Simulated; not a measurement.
Entries from a set of simulations; values are calculated unless marked as measured.

### Simulated STM of Zr2COF MXene, 3 layers, AA

The cell holds 15 atoms: 3 F, 6 Zr, 3 C and 3 O. Cell: a = 3.286 Å, b = 3.286 Å, c = 35.675 Å, α = 90.0°, β = 90.0°, γ = 120.0°. Vacuum lies along c.

```yaml
method: plane-wave DFT, PBE-D3(BJ), built-in PAW; Tersoff-Hamann images (and 1 further level or step)
program: unnamed code
settings_of_one_run: cutoff 600 eV, 24×24×1 k-mesh, Fermi-Dirac occupations, smearing width 0.05 eV, surface Zr2COF MXene, 3 layers, AA, biases (-0.8, -2, -3, 0.8, 2, 3) V, heights (3.5) Å
cost: 4 runs, 22 min in all on 4 threads of Arm Neoverse N1, shared host (the runs of this entry)
notes: The program’s warnings: published levels not confirmed and xc potential rough in thin density. The first relaxation ran with spin and lost its moment, and the later runs have none; other magnetic states were not tried. Spin-orbit coupling is left out. The MXene’s terminations sit over the metal atoms of its far layer; the site over carbon or nitrogen, which some compounds prefer, was not run.
work_function: 5.15 eV
filled_states_sample_bias_minus_0p8_v_setpoint_the_mean_density_at_3p5_a: corrugation 0.26 Å, highest over O
filled_states_sample_bias_minus_2_v_setpoint_the_mean_density_at_3p5_a: corrugation 0.26 Å, highest over O
filled_states_sample_bias_minus_3_v_setpoint_the_mean_density_at_3p5_a: corrugation 0.26 Å, highest over O
empty_states_sample_bias_plus_0p8_v_setpoint_the_mean_density_at_3p5_a: corrugation 0.089 Å, highest over O
empty_states_sample_bias_plus_2_v_setpoint_the_mean_density_at_3p5_a: corrugation 0.11 Å, highest over O
```

The bright spots lie over O in the filled states and over O in the empty states, with corrugations from 0.089 to 0.26 Å. The window at +3 V reaches states that don't decay into the vacuum as tunnelling states do, and is left out.

[Logs are printed without paths, hosts, clocks, repeated set-up lines and the standing remarks that a program may print on its own settings, such as how far it seeks lower states.]

[Hosts, paths, dates, database ids (printed as entryN), source tags and the programs' standing remarks are cut or masked in the printed files.]
